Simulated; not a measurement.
# Current across vacuum gaps: Pd(111) / 4.0 Å vacuum / Pd(111) and others

The current across several gaps between the same faces, first Pd(111) / 4.0 Å vacuum / Pd(111).

Calculated with an electronic-structure code; plane-wave DFT, PBE, PAW files; density and current solved under bias between two reservoirs (Landauer), atoms on ideal sites; PAW set soft_1.

### 1. Starting point

The cell holds 22 atoms: 22 Pd. Its edges and angles: a = 2.751 Å, b = 2.751 Å, c = 62.916 Å, α = 90.0°, β = 90.0°, γ = 120.0°. It derives from Pd. Regions: left lead, 11 atoms (11 Pd); right lead, 11 atoms (11 Pd). Vacuum lies along c.

### 2. The sweep at 4.0 Å

The density is solved on a 8×8 mesh with one point along the slab's normal, since vacuum closes the cell; the transmission takes a finer 18×18 mesh, because tunnelling weighs small parts of the zone. The current is taken at 300 K, and the energy step of 0.036 eV resolves that Fermi function; the density is filled with the wider smearing of 0.1 eV, which the coarser mesh needs. The outer part of each lead acts as a reservoir.

input.yaml reads:

```yaml
crystal:
  lattice:
    - [2.7505039575, 0.0, 0.0]
    - [-1.3752519787, 2.3820063004, 0.0]
    - [0.0, 0.0, 62.9155415419]
  atoms:
    - { symbol: Pd, position: [0.0, 0.0, 0.1112602678] }
    - { symbol: Pd, position: [0.3333333333, 0.6666666667, 0.1469553762] }
    - { symbol: Pd, position: [0.6666666667, 0.3333333333, 0.1826504846] }
    - { symbol: Pd, position: [0.0, 0.0, 0.2183455931] }
    - { symbol: Pd, position: [0.3333333333, 0.6666666667, 0.2540407015] }
    - { symbol: Pd, position: [0.6666666667, 0.3333333333, 0.2897358099] }
    - { symbol: Pd, position: [0.0, 0.0, 0.3254309184] }
    - { symbol: Pd, position: [0.3333333333, 0.6666666667, 0.3611260268] }
    - { symbol: Pd, position: [0.6666666667, 0.3333333333, 0.3968211352] }
    - { symbol: Pd, position: [0.0, 0.0, 0.4325162436] }
    - { symbol: Pd, position: [0.3333333333, 0.6666666667, 0.4682113521] }
    - { symbol: Pd, position: [0.0, 0.0, 0.5317886479] }
    - { symbol: Pd, position: [0.3333333333, 0.6666666667, 0.5674837564] }
    - { symbol: Pd, position: [0.6666666667, 0.3333333333, 0.6031788648] }
    - { symbol: Pd, position: [0.0, 0.0, 0.6388739732] }
    - { symbol: Pd, position: [0.3333333333, 0.6666666667, 0.6745690816] }
    - { symbol: Pd, position: [0.6666666667, 0.3333333333, 0.7102641901] }
    - { symbol: Pd, position: [0.0, 0.0, 0.7459592985] }
    - { symbol: Pd, position: [0.3333333333, 0.6666666667, 0.7816544069] }
    - { symbol: Pd, position: [0.6666666667, 0.3333333333, 0.8173495154] }
    - { symbol: Pd, position: [0.0, 0.0, 0.8530446238] }
    - { symbol: Pd, position: [0.3333333333, 0.6666666667, 0.8887397322] }
kpoints:
  mp_grid: { grid: [8, 8, 1] }
hamiltonian:
  xc: pbe
  pseudopotentials: { kind: paw, paw: { folder: soft_1 } }
scf:
  occupations: { method: fermi_dirac, width: 0.1 }
  max_iter: 80
output:
  current_voltage:
    leads: [[4, 5], [15, 16]]
    bias: [0.4, 0.8]
    kmesh: [18, 18]
    de: 0.036
    electrode_ends: [10, 11]
  write_potential: true
  write_density: true
  volumetric_format: npy
  elf: true
```

The run is started by

```sh
> dft run input.yaml --threads 4 --pin off --max-ram 15360MiB --backend cpu --events-out ev --progress --plain --runs-dir out
```

Numbers of over 12 decimals in the logs are rounded to 6 here.

The program printed:

```text
Engine: dft, aarch64-unknown-linux-gnu
Pseudopotentials: kind: paw
Pseudopotential: Pd, paw, valence charge 18, recommended cutoff 420 eV (normal), soft_1/Pd.paw
Functional definition: PBE
  parameter kappa = 0.804
  parameter beta = 0.066725
  exchange = pbe_x(kappa = kappa, mu = beta*pi^2/3)
  correlation = pbe_c(beta = beta)
Crystal: 22 atoms, lattice volume = 412.205 Å³
Basis set: ecut = 420 eV, 8053 PW (Γ)
Bands: 238, of which v1, the nominal top of the filled ones, is band 198 counted from 1 (197 counted from 0)
Symmetry: 12 space group operations
Space group: P-3m1 (ITA 164), of the structure as read, at distance tolerance 7.4e-5 Å
k-points: 10 of 64
Non-local potential: Pd, projectors of the file, l = 0: 2, l = 1: 2, l = 2: 2, l = 3: 1
PAW form: soft (Blöchl's): semilocal exchange-correlation on the pseudo side does not see the compensation charge
PAW one-centre angular grid: Pd, 590 points (default); XC on 64 Gauss nodes
Initial density: superposition of atomic densities (neutral atoms: chi_scale 0, normalization atom)
Initial wavefunctions: pseudopotential atomic-orbital guess
Functional: x = pbe(κ = 0.804, μ = 0.219515), c = pbe(β = 0.066725)
SCF iter   1: F=—  HF=-153422.548487 eV  |F-HF|=—  |Δ(HF+E_count)|=         —  Δρ=1.40e-1  dr2=1.17e2  ethr=3.10e-3  ⟨swp⟩=5.7  Hψ=9399  notcnv=0  defer=89
preconditioner: auto → LDOS  [metal: Δε(μ)=0.023 eV  Ē_g=7.661 eV  σ=0.100 eV  W_gap=0.06  n_scr=132 (ndim 8)  ℏωp=27.1 eV  f_vac=0.202  D(μ)=46.63/eV (n_scr^D=528)  β→1.0]
SCF iter   2: F=—  HF=-153428.078818 eV  |F-HF|=—  |Δ(HF+E_count)|=    5.53e0  Δρ=1.65e-1  dr2=9.81e1  ethr=3.10e-3  ⟨swp⟩=3.0  Hψ=6231  notcnv=0  defer=166
SCF iter   3: F=—  HF=-153402.179841 eV  |F-HF|=—  |Δ(HF+E_count)|=    2.59e1  Δρ=1.27e-2  dr2=9.12e-1  ethr=3.10e-3  ⟨swp⟩=2.2  Hψ=4923  notcnv=0  defer=235
SCF iter   4: F=—  HF=-153402.196438 eV  |F-HF|=—  |Δ(HF+E_count)|=   1.66e-2  Δρ=4.91e-3  dr2=3.75e-1  ethr=2.30e-4  ⟨swp⟩=2.9  Hψ=4195  notcnv=0  defer=202
SCF iter   5: F=—  HF=-153402.150400 eV  |F-HF|=—  |Δ(HF+E_count)|=   4.60e-2  Δρ=1.70e-3  dr2=3.67e-2  ethr=9.46e-5  ⟨swp⟩=2.2  Hψ=3296  notcnv=0  defer=202
SCF iter   6: F=—  HF=-153402.155266 eV  |F-HF|=—  |Δ(HF+E_count)|=   4.87e-3  Δρ=8.95e-4  dr2=7.11e-3  ethr=9.26e-6  ⟨swp⟩=2.1  Hψ=3287  notcnv=0  defer=202
SCF iter   7: F=—  HF=-153402.154369 eV  |F-HF|=—  |Δ(HF+E_count)|=   8.97e-4  Δρ=3.42e-4  dr2=1.79e-3  ethr=1.79e-6  ⟨swp⟩=2.1  Hψ=3266  notcnv=0  defer=202
SCF iter   8: F=—  HF=-153402.154342 eV  |F-HF|=—  |Δ(HF+E_count)|=   2.68e-5  Δρ=1.61e-4  dr2=2.81e-4  ethr=4.52e-7  ⟨swp⟩=2.0  Hψ=3128  notcnv=0  defer=202
SCF iter   9: F=—  HF=-153402.154354 eV  |F-HF|=—  |Δ(HF+E_count)|=   1.24e-5  Δρ=5.52e-5  dr2=9.37e-5  ethr=7.09e-8  ⟨swp⟩=1.7  Hψ=2714  notcnv=0  defer=202
SCF iter  10: F=—  HF=-153402.155000 eV  |F-HF|=—  |Δ(HF+E_count)|=   6.45e-4  Δρ=2.95e-5  dr2=1.26e-5  ethr=2.37e-8  ⟨swp⟩=1.4  Hψ=2390  notcnv=0  defer=202
SCF iter  11: F=—  HF=-153402.155000 eV  |F-HF|=—  |Δ(HF+E_count)|=   1.44e-7  Δρ=1.39e-5  dr2=2.75e-6  ethr=3.19e-9  ⟨swp⟩=1.8  Hψ=2513  notcnv=0  defer=202
SCF iter  12: F=—  HF=-153402.155000 eV  |F-HF|=—  |Δ(HF+E_count)|=   8.38e-9  Δρ=4.63e-6  dr2=4.22e-7  ethr=6.93e-10  ⟨swp⟩=1.8  Hψ=2679  notcnv=0  defer=202
SCF iter  13: F=-153402.155000 eV  HF=-153402.155000 eV  |F-HF|=6.34e-8  |Δ(HF+E_count)|=   1.04e-8  Δρ=2.36e-6  dr2=6.85e-8  ethr=2.53e-11  ⟨swp⟩=12.9  Hψ=9848  notcnv=0
SCF 1 converged in 13 iterations: F = -153402.155000 eV  dr2 = 6.85e-8
  greatest PAW one-centre occupation: 0.999 electrons in one spin orbital (limit 2), on the Pd atom at site 16 (counted from 0), in its partial waves of l = 0
bias +0 V, iteration  1: dr2 1.82e-1 eV, mean Fermi level 14.3955 eV
bias +0 V, iteration  2: dr2 4.11e-3 eV, mean Fermi level 14.3945 eV
bias +0 V, iteration  3: dr2 2.71e-3 eV, mean Fermi level 14.3962 eV
bias +0 V, iteration  4: dr2 2.45e-4 eV, mean Fermi level 14.3958 eV
bias +0 V, iteration  5: dr2 5.71e-5 eV, mean Fermi level 14.3960 eV
bias +0 V, iteration  6: dr2 6.06e-6 eV, mean Fermi level 14.3960 eV
bias +0 V, iteration  7: dr2 9.74e-7 eV, mean Fermi level 14.3960 eV
bias +0 V, iteration  8: dr2 2.51e-7 eV, mean Fermi level 14.3960 eV
bias +0 V, iteration  9: dr2 4.79e-8 eV, mean Fermi level 14.3960 eV
bias +0.4 V, iteration  1: dr2 1.44e3 eV, mean Fermi level 14.4263 eV
bias +0.4 V, iteration  2: dr2 2.56e2 eV, mean Fermi level 14.3921 eV
bias +0.4 V, iteration  3: dr2 5.85e-1 eV, mean Fermi level 14.4042 eV
bias +0.4 V, iteration  4: dr2 2.98e-1 eV, mean Fermi level 14.3970 eV
bias +0.4 V, iteration  5: dr2 1.09e-2 eV, mean Fermi level 14.3963 eV
bias +0.4 V, iteration  6: dr2 5.71e-4 eV, mean Fermi level 14.3961 eV
bias +0.4 V, iteration  7: dr2 2.25e-3 eV, mean Fermi level 14.3962 eV
bias +0.4 V, iteration  8: dr2 7.12e-4 eV, mean Fermi level 14.3962 eV
bias +0.4 V, iteration  9: dr2 2.48e-6 eV, mean Fermi level 14.3962 eV
bias +0.4 V, iteration 10: dr2 1.82e-6 eV, mean Fermi level 14.3962 eV
bias +0.4 V, iteration 11: dr2 7.20e-6 eV, mean Fermi level 14.3962 eV
bias +0.4 V, iteration 12: dr2 6.19e-7 eV, mean Fermi level 14.3962 eV
bias +0.4 V, iteration 13: dr2 4.74e-8 eV, mean Fermi level 14.3962 eV
bias +0.8 V, iteration  1: dr2 7.87e-2 eV, mean Fermi level 14.3982 eV
bias +0.8 V, iteration  2: dr2 9.31e-2 eV, mean Fermi level 14.3955 eV
bias +0.8 V, iteration  3: dr2 3.23e-2 eV, mean Fermi level 14.3956 eV
bias +0.8 V, iteration  4: dr2 1.34e-2 eV, mean Fermi level 14.3956 eV
bias +0.8 V, iteration  5: dr2 3.01e-3 eV, mean Fermi level 14.3955 eV
bias +0.8 V, iteration  6: dr2 1.64e-4 eV, mean Fermi level 14.3953 eV
bias +0.8 V, iteration  7: dr2 4.22e-4 eV, mean Fermi level 14.3959 eV
bias +0.8 V, iteration  8: dr2 1.71e-5 eV, mean Fermi level 14.3957 eV
bias +0.8 V, iteration  9: dr2 1.02e-5 eV, mean Fermi level 14.3956 eV
bias +0.8 V, iteration 10: dr2 1.41e-5 eV, mean Fermi level 14.3956 eV
bias +0.8 V, iteration 11: dr2 3.81e-6 eV, mean Fermi level 14.3956 eV
bias +0.8 V, iteration 12: dr2 2.07e-7 eV, mean Fermi level 14.3956 eV
bias +0.8 V, iteration 13: dr2 7.55e-7 eV, mean Fermi level 14.3956 eV
bias +0.8 V, iteration 14: dr2 5.92e-8 eV, mean Fermi level 14.3956 eV
transmission: 115 of 1147 steps passed
transmission: 230 of 1147 steps passed
[...]
transmission: 1221 of 1221 steps passed
WARN: The output density's exchange-correlation potential varies sharply where the density is thin. Do not read a vacuum level from v_tot or v_xc, or from such a field of the output density. On a cell that repeats whose density bears no net charge and no dipole along the vacuum's axis use v_es (v_loc + v_h of the components); under efield.dipole_correction with no amplitude use v_es + v_field, which holds any externa [...]
SCF converged after 13 iterations
Free energy (F): -153402.155000 eV
Harris-Foulkes:  -153402.155000 eV  (|F-HF|=6.34e-8)
Internal energy: -153400.775448 eV  (E = F + TS)
E sigma→0 (E₀):  -153401.465224 eV
Entropy (-TS):   -1.379551 eV (-62.707 meV/atom)
Fermi energy:    14.392144 eV
--- Per-component energies (eV) ---
  E_band       = -5139.748902
  E_kinetic    = 9874.167996
  E_local      = -738093.338970  (includes V_loc(G=0)·N_el)
  E_nonlocal   = 8157.026891
  E_hartree    = 364081.835811
  E_xc         = -3047.217632
  E_vxc        = -3853.594657  (∫ρ·V_xc dr)
  E_paw        = -83840.172217  (= ΣΔE_a)
  E_vpaw       = -9387.729378  (= ΣTr[D̂ρ^β])
  E_aug_tail   = 0.005306  (compensation charges beyond the density's cutoff)
  E_ewald      = 289466.917367
  E_smearing   = -1.379551  (= −TS)
  E_closure    = -0.000000  (closes the sum)
  Σ components = -153402.155000   (vs F -153402.155000, Δ=0.00e0)
--- Band table (eV; the first three rows and the last of 10) ---
  k-point 0: bands = [... 194 lower, 13.5722, 13.6460, 13.6460, 13.6475, 13.6475, 13.8536, 13.8872, 13.8872, ... 36 higher]
  k-point 1: bands = [... 194 lower, 13.3888, 13.4599, 13.4615, 13.5340, 13.6677, 13.6696, 13.6934, 13.8514, ... 36 higher]
  k-point 2: bands = [... 194 lower, 13.5962, 13.5977, 13.7198, 13.7218, 13.7913, 13.9273, 13.9282, 13.9308, ... 36 higher]
  k-point 9: bands = [... 194 lower, 14.3313, 14.3314, 14.3438, 14.3462, 19.2121, 19.2124, 19.2684, 19.2701, ... 36 higher]
--- Current–voltage curve ---
  leads      : [4, 5] from 7.00 to 29.46 and [15, 16] from 33.46 to 55.92 Å, reservoirs outside 21.29 and 41.62
  electrodes : end at 29.46 and 33.46 Å
  density    : 278 bands, filled at a thermal energy of 1.000e-1 eV; current at 300 K
  bias (V)   current (A)   every other point   every other energy   edges, levels   drop (V)   electrons moved   misfit (meV)   iterations
        +0      0.0000e0            0.0000e0             0.0000e0        0.0000e0     +0.000            0.00e0           24.4   9
      +0.4     6.7830e-6           6.8576e-6            6.7926e-6       7.9474e-9     +0.374           6.79e-3           25.5   13
      +0.8     1.3610e-5           1.3820e-5            1.3607e-5       6.5950e-9     +0.743           1.32e-2           26.6   14
  At 0 V the conductance is 1.6837e-5 S, 2.5699e14 S/m².
```

Wall time 6.4 min (4 threads of Arm Neoverse V2, shared host); peak memory 3.6 GiB; 22 min of CPU time.

The column dr2 measures how far the density is from self-consistency, as an energy; F and HF (Harris–Foulkes) agree once it is small.

This step gave:

```
free energy                               : -153402.1550 eV
energy at zero smearing                   : -153401.4652 eV
Fermi energy                              : 14.39 eV
conductance at 0 V                        : 2.57e14 S/m²
conductance at 0 V per cell               : 0.2173 G₀
current at 0.4 V                          : 6.78e-6 A
voltage drop at 0.4 V                     : 0.3736 V
current at 0.8 V                          : 1.36e-5 A
voltage drop at 0.8 V                     : 0.7432 V
cell area                                 : 6.552 Å²
I/V at the lowest positive bias, per cell : 0.2189 G₀
```

Cell area 6.552 Å². Current through one cell, I against bias:

```csv
bias (V),"current through one cell, I (μA)"
0.000,0
0.400,6.78
0.800,13.6
```

Curves for up to five of the biases; the window between the two Fermi levels is ±V/2. Table of transmission per spin, zone mean by energy, zero at the mean Fermi level; read off at these points:

```csv
energy (eV),0 V,0.4 V,0.8 V
-0.684,-,-,0.291
-0.648,-,-,0.317
-0.576,-,-,0.336
-0.540,-,-,0.299
-0.504,-,-,0.306
-0.432,-,0.352,0.294
-0.396,-,0.318,0.284
-0.360,-,0.289,0.279
-0.324,-,0.292,0.239
-0.252,0.354,0.287,0.228
-0.216,0.351,0.274,0.208
-0.180,0.321,0.270,0.202
-0.108,0.286,0.226,0.207
-0.072,0.253,0.221,0.214
-0.036,0.228,0.222,0.215
0.000,0.210,0.217,0.214
0.036,0.209,0.205,0.212
0.072,0.195,0.203,0.213
0.108,0.192,0.196,0.223
0.180,0.192,0.194,0.227
0.216,0.192,0.192,0.212
0.252,0.192,0.192,0.213
0.324,-,0.193,0.209
0.360,-,0.196,0.207
0.396,-,0.197,0.203
0.432,-,0.199,0.200
0.504,-,-,0.200
0.540,-,-,0.202
0.576,-,-,0.201
0.648,-,-,0.205
0.684,-,-,0.206
```

Table of open channels of the leads at 0 V, zone mean by energy, zero at the Fermi level:

```csv
energy (eV),channels left,channels right
-0.288,1.98,1.98
-0.252,2.13,2.13
-0.216,2.02,2.02
-0.180,1.94,1.94
-0.144,1.83,1.83
-0.108,1.81,1.81
-0.072,1.59,1.59
-0.036,1.43,1.43
0.000,1.30,1.30
0.036,1.02,1.02
0.072,1.04,1.04
0.108,0.910,0.910
0.144,0.910,0.910
0.180,0.781,0.781
0.216,0.651,0.651
0.252,0.568,0.568
0.288,0.485,0.485
```

The Hartree potential energy less that at 0 V, planar mean by z:

```csv
z (Å),0.4 V (eV),0.8 V (eV)
0.0,-0.0026,-5.5e-4
2.5,0.0887,0.182
5.0,0.177,0.358
7.5,0.200,0.399
10.0,0.198,0.397
12.5,0.194,0.388
15.0,0.190,0.378
17.5,0.187,0.372
20.0,0.188,0.372
22.5,0.193,0.384
25.0,0.196,0.387
27.5,0.192,0.381
30.0,0.178,0.343
32.5,-0.155,-0.304
35.0,-0.182,-0.363
37.5,-0.188,-0.375
40.0,-0.192,-0.384
42.5,-0.194,-0.389
45.0,-0.193,-0.386
47.5,-0.192,-0.385
50.0,-0.194,-0.388
52.5,-0.197,-0.395
55.0,-0.200,-0.400
57.5,-0.189,-0.378
60.0,-0.109,-0.213
62.5,-0.0178,-0.0308
```

Valence density in the ca plane at fractional y = 0.667, with atoms of Pd within 0.2 Å of it. It is the smooth field of the valence electrons, not physical close to the nuclei.

Ten steps, logarithmic in the rise over the least value, from '0' (0 e/Å³) to '9' (14 e/Å³), each cell a mean:
```
54223554222222222455322455321222210000000000
54223554222222222455322455321222210000000000
43222343223454322344222344322355320000000000
22112222224787422222211222223688631000000000
21111122236999632221111122124899841000000000
21111222236999632221111122224899841000000000
22112222225787522222211222223688631000000000
43222343223454322343222344322355421000000000
```
Columns run along c (16.0 Å, from fractional 0.71 to 0.97 of the cell), rows up along a (2.8 Å). Atoms in or near the plane, at fractional coordinates: Pd at (0.78, 0.33), Pd at (0.89, 0.33).

ELF in the ca plane at fractional y = 0.667, with atoms of Pd within 0.2 Å of it. It is the smooth field of the valence electrons, not physical close to the nuclei.

Ten even steps from '0' (0.00) to '9' (0.44), each cell a mean:
```
86445887544444445888544788644444443210000000
86445887544444445888544788644444443210000000
75444675445777544676544576544677643210000000
44334444447989744444433444446999963210000000
44333444459757854444333444447965984210000000
44333444459757854444333444447965984210000000
44334444448989844444433444446988963210000000
65444665445787544566444566544688743210000000
```
Columns run along c (16.0 Å, from fractional 0.71 to 0.97 of the cell), rows up along a (2.8 Å). Atoms in or near the plane, at fractional coordinates: Pd at (0.78, 0.33), Pd at (0.89, 0.33).

Electrostatic potential energy in the ca plane at fractional y = 0.667, with atoms of Pd within 0.2 Å of it. With pseudopotentials it is smooth inside the atoms' cores, unlike the true potential.

Values in eV, 5 rows by 16 columns, each cell a mean:
```
  0   9  -5  15  13  15  -3   7   3   1  16  14  18  19  20  20
  6  12   4  13  -1  13   4  11   9   7  11   1  17  19  20  20
 15  17  15   5 -36   1  15  16  16  15  -6 -33  12  19  20  20
 16  17  16   3 -40  -2  16  17  17  16 -10 -37  10  19  20  20
 11  14   8  11 -13  10   9  13  11  10   6 -11  16  19  20  20
```
Columns run along c (16.0 Å, from fractional 0.71 to 0.97 of the cell; values clipped at the 3rd and 97th percentile), rows up along a (2.8 Å). Atoms in or near the plane, at fractional coordinates: Pd at (0.78, 0.33), Pd at (0.89, 0.33).

I/V at 0.4 V is 0.2189 G0 per cell.

By hand: at 0.8 V the transmission averages 0.220 per spin between −V/2 and V/2, so I ≈ G0 T V = 7.748×10⁻⁵ S × 0.220 × 0.8 V = 1.4e-5 A, against 1.4e-5 A from the program's sum.

(Part 1 of 2 ends here.)

[Logs are printed without paths, hosts, clocks, repeated set-up lines and the standing remarks that a program may print on its own settings, such as how far it seeks lower states.]

[Hosts, paths, dates, database ids (printed as entryN), source tags and the programs' standing remarks are cut or masked in the printed files.]
